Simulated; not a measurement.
# MgSiS3 (model cell, started as cubic perovskite with Si in the octahedra): phonon inputs changed

Which inputs matter for the phonons of MgSiS3 (model cell, started as cubic perovskite with Si in the octahedra), and which break the run?

Program: an electronic-structure code. Level of theory: DFT LDA, scalar-relativistic, plane waves, PAW; PAW set soft_1. Results are calculated unless marked as measured.

Most raw output is cut from this account.

The structure was built from a prototype and need not be the compound's stable phase.

### Step 1. The starting structure

Symmetry: Pm-3m, No. 221, cubic system. The conventional cell has a = 4.469 Å, b = 4.469 Å, c = 4.469 Å, α = 90.00°, β = 90.00°, γ = 90.00°. Mg has 12 S at 3.16 Å nearest. Nearest to Si lie 6 S at 2.23 Å. Nearest to S lie 2 Si at 2.23 Å and 4 Mg at 3.16 Å. Farther neighbours and most contacts between anions are not listed.

### Step 2. Linear response at the zone centre

The cell comes from relaxations at this level that are not shown. The zone centre comes first: it holds the modes that light can see, as far as symmetry allows. No field response is asked, since the mesh shows no gap.

input.yaml reads:

```yaml
crystal:
  lattice:
    - [4.4685187904, 0.0, 0.0]
    - [0.0, 4.4685187904, 0.0]
    - [0.0, 0.0, 4.4685187904]
  atoms:
    - { symbol: Mg, position: [0.0, 0.0, 0.0] }
    - { symbol: Si, position: [0.5, 0.5, 0.5] }
    - { symbol: S, position: [0.5, 0.5, 0.0] }
    - { symbol: S, position: [0.5, 0.0, 0.5] }
    - { symbol: S, position: [0.0, 0.5, 0.5] }
kpoints:
  mp_grid: { grid: [8, 8, 8] }
hamiltonian:
  xc: lda
  pseudopotentials: { kind: paw, paw: { folder: soft_1 }, xc_functional: pbe }
scf:
  occupations: { method: methfessel_paxton, width: 0.2 }
output:
  eigenvalues: true
phonons:
  method: dfpt
```

Run with:

```console
$ dft run input.yaml --threads 4 --pin off --max-ram 16384MiB --backend cpu --events-out ev --progress --plain --runs-dir out
```

It took 23 s on 4 threads of Arm Neoverse V1, shared host; peak memory 0.86 GiB.

Numbers from this step:

```yaml
volume_per_atom: 17.85 Å³
gap_on_the_k_mesh: 0 eV
sum_rule_residual_before_enforcement: 3.78e-5 eV/Å²
point_group: m-3m
highest_optical_mode_at_the_zone_centre_no_lo_to_term: 409.3 cm⁻¹
lowest_optical_zone_centre_mode: -229.7 cm⁻¹
```

Patterns of degenerate modes are one choice out of their space. Modes at Γ, with each element's share of the kinetic energy (negative means imaginary):

| mode | frequency (cm⁻¹) | symmetry | Mg % | Si % | S % |
| --- | --- | --- | --- | --- | --- |
| 1 | -229.7 | T2u | 0 | 0 | 100 |
| 2 | -229.7 | T2u | 0 | 0 | 100 |
| 3 | -229.7 | T2u | 0 | 0 | 100 |
| 4 | -179.1 | T1u | 57 | 6 | 37 |
| 5 | -179.1 | T1u | 57 | 6 | 37 |
| 6 | -179.1 | T1u | 57 | 6 | 37 |
| 7 | -19.6 | T1u | 27 | 52 | 21 |
| 8 | -19.6 | T1u | 27 | 52 | 21 |
| 9 | -19.6 | T1u | 27 | 52 | 21 |
| 10 | 0.0 | acoustic | 16 | 19 | 65 |
| 11 | 0.0 | acoustic | 16 | 19 | 65 |
| 12 | 0.0 | acoustic | 16 | 19 | 65 |
| 13 | 409.3 | T1u | 0 | 23 | 77 |
| 14 | 409.3 | T1u | 0 | 23 | 77 |
| 15 | 409.3 | T1u | 0 | 23 | 77 |

Displacements in mode 2 (-229.7 cm⁻¹), the largest set to 1:
```
Mg1  0.00  0.00  0.00
Si2  0.00  0.00  0.00
S3  -0.09  0.32  0.00
S4   0.09  0.00 -1.00
S5   0.00 -0.32  1.00
```

Displacements in mode 7 (-19.6 cm⁻¹), the largest set to 1:
```
Mg1  0.15  0.58 -0.78
Si2 -0.20 -0.75  1.00
S3   0.06  0.25  0.38
S4   0.06 -0.28 -0.33
S5  -0.07  0.25 -0.33
```

Before it was imposed, the acoustic sum rule was missed by 3.8e-5 eV/Å². Small misses are needed for a sound result but don't prove that mesh and cutoff are converged. The lowest optical mode is imaginary, 229.7i cm⁻¹, so the energy falls along it.

### Step 3. The dispersion

Stability and thermal properties need the whole zone. Linear response on a 4×4×4 q mesh gives force constants as far as a supercell of that size would.

Edit input.yaml of step 2 so:

```diff
@@ -22 +22,8 @@
   method: dfpt
+  qmesh: [4, 4, 4]
+  temperatures: { t_max: 1000, t_step: 50 }
+  qpath:
+    path:
+      - [[0.0, 0.0, 0.0], [0.0, 0.5, 0.0], [0.5, 0.5, 0.0], [0.0, 0.0, 0.0], [0.5, 0.5, 0.5], [0.0, 0.5, 0.0]]
+      - [[0.5, 0.5, 0.5], [0.5, 0.5, 0.0]]
+    npoints: 10
```

The job ended after 9.3 min (4 threads; peak memory 2.1 GiB).

Numbers from this step:

| Item | Value |
| --- | --- |
| sum-rule residual before enforcement | 4.32e-5 eV/Å² |
| lowest frequency on the path | -264.1 cm⁻¹ |
| highest frequency on the path or at a solved wavevector | 431.7 cm⁻¹ |
| lowest mode on the q mesh (acoustic modes at Γ apart) | -264.1 cm⁻¹ |

Frequencies (cm⁻¹) solved at each irreducible wavevector; negative means imaginary. Frequencies by wavevector, by row:

| q in reciprocal lattice units | star | mode 1 | mode 2 | mode 3 | mode 4 | mode 13 | mode 14 | mode 15 |
| --- | --- | --- | --- | --- | --- | --- | --- | --- |
| 0 0 0 | 1 | -229.7 | -229.7 | -229.7 | -179.1 | 409.3 | 409.3 | 409.3 |
| 0 0 0.25 | 6 | -239.1 | -176.4 | -176.4 | -167.9 | 393.1 | 406.1 | 406.1 |
| 0 0 -0.5 | 3 | -264.1 | -171.7 | -171.7 | -151.3 | 365.3 | 405.7 | 405.7 |
| 0 0.25 0.25 | 12 | -211.5 | -190.4 | -168.4 | -161.6 | 372.5 | 402.5 | 409.6 |
| 0 0.25 -0.5 | 12 | -235.8 | -203 | -163.2 | -156.4 | 346.6 | 401.6 | 404.8 |
| 0 -0.5 -0.5 | 3 | -231.3 | -201.5 | -201.5 | -114.6 | 348.7 | 395.8 | 397.9 |
| 0.25 0.25 0.25 | 8 | -204.1 | -196.1 | -196.1 | -154.9 | 367.9 | 367.9 | 422.6 |
| 0.25 0.25 -0.5 | 12 | -227.2 | -221.9 | -188.7 | -162.4 | 351.4 | 368.6 | 427.6 |
| 0.25 -0.5 -0.5 | 6 | -233.9 | -221.1 | -221.1 | -154.2 | 360.1 | 360.1 | 427.4 |
| -0.5 -0.5 -0.5 | 1 | -237.6 | -237.6 | -237.6 | -159.5 | 369.5 | 369.5 | 426.6 |

Symmetry leaves 10 wavevectors to solve. The lowest mode among them, the acoustic zeros apart, lies at q = (0, 0, -0.5) and is imaginary, 264.1i cm⁻¹, so the energy falls along it.

### Step 4. Test: Anderson mixing at beta 1.5

The change under test: Anderson mixing at beta 1.5. Strong mixing can keep the SCF from settling. Against the base run the input also has no q mesh and a cap on SCF iterations.

This step: DFT LDA, scalar-relativistic, plane waves, PAW.

input.yaml, the sections that differ from step 3:

```yaml
scf:
  occupations: { method: methfessel_paxton, width: 0.2 }
  max_iter: 90
  mixing: { algorithm: anderson, beta: 1.5, ndim: 1, preconditioner: none }
phonons:
  method: dfpt
# crystal, kpoints, hamiltonian, output: as in step 3
```

The job ended after 0.03 s (4 threads; peak memory 0.032 GiB).

The program refused the input before any cycle.

The program's message: “Error: invalid value for `scf.mixing.beta`: must be finite and in (0, 1]; got 1.5”

The fault put into the input: mixing far too strong.

### Step 5. Test: a typed displacement of 0.01 Å

The change under test: a typed displacement of 0.01 Å. A short step drowns in force noise and a long one picks up anharmonic terms. Against the base run the input also has finite displacements, to which this key belongs, in place of linear response, in the unit cell.

This step: DFT LDA, scalar-relativistic, plane waves, PAW; PAW set soft_1.

Edit input.yaml of step 4 so:

```diff
@@ -18,4 +18,2 @@
   occupations: { method: methfessel_paxton, width: 0.2 }
-  max_iter: 90
-  mixing: { algorithm: anderson, beta: 1.5, ndim: 1, preconditioner: none }
 output:
@@ -23,2 +21,4 @@
 phonons:
-  method: dfpt
+  method: fd
+  supercell: [1, 1, 1]
+  amplitude: 0.01
```

It took 14 s on 4 threads; peak memory 0.58 GiB; 51 s of CPU time.

Numbers from this step:

- sum-rule residual before enforcement: 0.001352 eV/Å²
- lowest optical zone-centre mode: -229.5 cm⁻¹

Patterns of degenerate modes are one choice out of their space. Modes at Γ, with each element's share of the kinetic energy (negative means imaginary):

| mode | frequency (cm⁻¹) | symmetry | Mg % | Si % | S % |
| --- | --- | --- | --- | --- | --- |
| 1 | -229.5 | T2u | 0 | 0 | 100 |
| 2 | -229.5 | T2u | 0 | 0 | 100 |
| 3 | -229.5 | T2u | 0 | 0 | 100 |
| 4 | -179.1 | T1u | 57 | 6 | 37 |
| 5 | -179.1 | T1u | 57 | 6 | 37 |
| 6 | -179.1 | T1u | 57 | 6 | 37 |
| 7 | -19.6 | T1u | 27 | 52 | 21 |
| 8 | -19.6 | T1u | 27 | 52 | 22 |
| 9 | -19.6 | T1u | 27 | 52 | 21 |
| 10 | 0.0 | acoustic | 16 | 19 | 65 |
| 11 | 0.0 | acoustic | 16 | 19 | 65 |
| 12 | 0.0 | acoustic | 16 | 19 | 65 |
| 13 | 409.3 | T1u | 0 | 23 | 77 |
| 14 | 409.3 | T1u | 0 | 23 | 77 |
| 15 | 409.3 | T1u | 0 | 23 | 77 |

With finite displacements and a typed displacement of 0.01 Å in place of linear response, the modes at Γ move by up to 0.2 cm⁻¹.

### Step 6. Results

```yaml
highest_optical_mode_at_the_zone_centre_no_lo_to_term_base: 409 cm⁻¹
lowest_optical_zone_centre_mode_base: -230 cm⁻¹
highest_optical_mode_at_the_zone_centre_no_lo_to_term_a_typed_displacement_of_0p01_a: 409 cm⁻¹
lowest_optical_zone_centre_mode_a_typed_displacement_of_0p01_a: -230 cm⁻¹
```

**Reading.** With Anderson mixing at beta 1.5 the run was refused at the start: mixing far too strong. With finite displacements and a typed displacement of 0.01 Å in place of linear response, the modes at Γ move by up to 0.2 cm⁻¹. The base run itself has imaginary modes: it ran to its end, but the structure is not a minimum. With no gap, or one that is small against the smearing, the frequencies hang on the k mesh and the smearing, most of all near Kohn anomalies. The PAW files were made for PBE and serve the other functionals too. A phonon run warned that its eigensolver left some bands unconverged in a pass. The starting cell was built on a prototype and not taken from a measurement, so the phase need not exist. These are harmonic frequencies at zero temperature: anharmonic shifts, linewidths and thermal expansion are left out.

[Logs are printed without paths, hosts, clocks, repeated set-up lines and the standing remarks that a program may print on its own settings, such as how far it seeks lower states.]

[Hosts, paths, dates, database ids (printed as entryN), source tags and the programs' standing remarks are cut or masked in the printed files.]
